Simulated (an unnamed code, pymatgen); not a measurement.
# What cell gives these lines?

Radiation: neutrons of λ = 1.5402 Å. One phase. It contains Y, Cl and S. Its calculated density is 3.13 g/cm³.

Simulated with pymatgen: kinematic powder neutron diffraction, constant wavelength, bound coherent scattering lengths of natural elements, Lorentz factor 1/(sin² θ cos θ), nuclear scattering alone; isotropic B of 0.32 Å² (Y), 0.39 Å² (Cl) and 0.53 Å² (S). In this Laue class inequivalent planes fall at the same angle; a line is named by one strong member, which may differ between radiations. Listed are lines of intensity 0.1 or more between 10° and 60°, the first 20.

2θ in degrees (relative intensity): 17.821 (32), 23.549 (13), 24.116 (26), 26.269 (16), 26.869 (0.3), 27.782 (80), 31.489 (14), 33.618 (67), 36.092 (7.6), 38.301 (4.9), 40.819 (33), 41.049 (100), 42.084 (0.1), 45.076 (32), 46.147 (54), 47.866 (3.5), 48.174 (7.1), 48.942 (2.7), 49.392 (4.8), 49.745 (0.5)

**Task.** Index the lines, give the cell and say what the absences tell of the space group.

The lines index on hexagonal axes, where 1/d² = 4(h² + hk + k²)/(3a²) + l²/c². Least squares over the listed lines gives 4/(3a²) = 0.069091 and 1/c² = 0.001124 Å⁻².

| 2θ (°) | 1/d² obs | hkl | 1/d² calc |
| --- | --- | --- | --- |
| 17.821 | 0.04045 | 006 | 0.04045 |
| 23.549 | 0.07021 | 101 | 0.07021 |
| 24.116 | 0.07359 | 012 | 0.07359 |
| 26.269 | 0.08707 | 104 | 0.08707 |
| 26.869 | 0.09102 | 009 | 0.09102 |
| 27.782 | 0.09719 | 015 | 0.09718 |
| 31.489 | 0.12415 | 107 | 0.12415 |
| 33.618 | 0.14101 | 018 | 0.14101 |
| 36.092 | 0.16181 | 0 0 12 | 0.16181 |
| 38.301 | 0.18146 | 1 0 10 | 0.18146 |
| 40.819 | 0.20506 | 0 1 11 | 0.20506 |
| 41.049 | 0.20728 | 110 | 0.20727 |
| 42.084 | 0.21738 | 113 | 0.21739 |
| 45.076 | 0.24773 | 116 | 0.24773 |
| 46.147 | 0.25899 | 1 0 13 | 0.25899 |
| 47.866 | 0.27749 | 021 | 0.27749 |
| 48.174 | 0.28086 | 202 | 0.28086 |
| 48.942 | 0.28933 | 0 1 14 | 0.28933 |
| 49.392 | 0.29434 | 024 | 0.29434 |
| 49.745 | 0.29829 | 119 | 0.29829 |

Cell: a = 4.3930 Å, c = 29.8316 Å; volume 498.6 Å³.

All indices obey -h+k+l=3n, so the lattice is rhombohedrally centred (R). The space group sets no further condition on zones or rows. Absences alone leave R3, R-3, R32, R3m and R-3m; intensities must choose among them.

The cell's mass is ρV/1.6605 = 939 u, which 6 × YSCl (156.42 u each) matches.

Structure used (YSCl, R-3m (no. 166)):

| site | atom | x | y | z |
| --- | --- | --- | --- | --- |
| 6c | Y | 0 | 0 | 0.7722 |
| 6c | Cl | 2/3 | 1/3 | 0.9455 |
| 6c | S | 0 | 0 | 0.8669 |

The structure is made up (other elements in a known structure type) and was relaxed with DFT (PBE) in that symmetry; it need not be stable.

Measured cost of the runs behind these results (YSCl), all on 4 threads of Arm Neoverse N1, shared host:

| program | run | level | atoms | k-mesh | cutoff | wall time |
| --- | --- | --- | --- | --- | --- | --- |
| pymatgen | neutron powder pattern | – | – | – | – | 2.4 s |
| unnamed code | cell relaxation | PBE | 6 | 7×7×7 | 420 eV | 1.7 min |

[A formula made up here can match a known compound.]
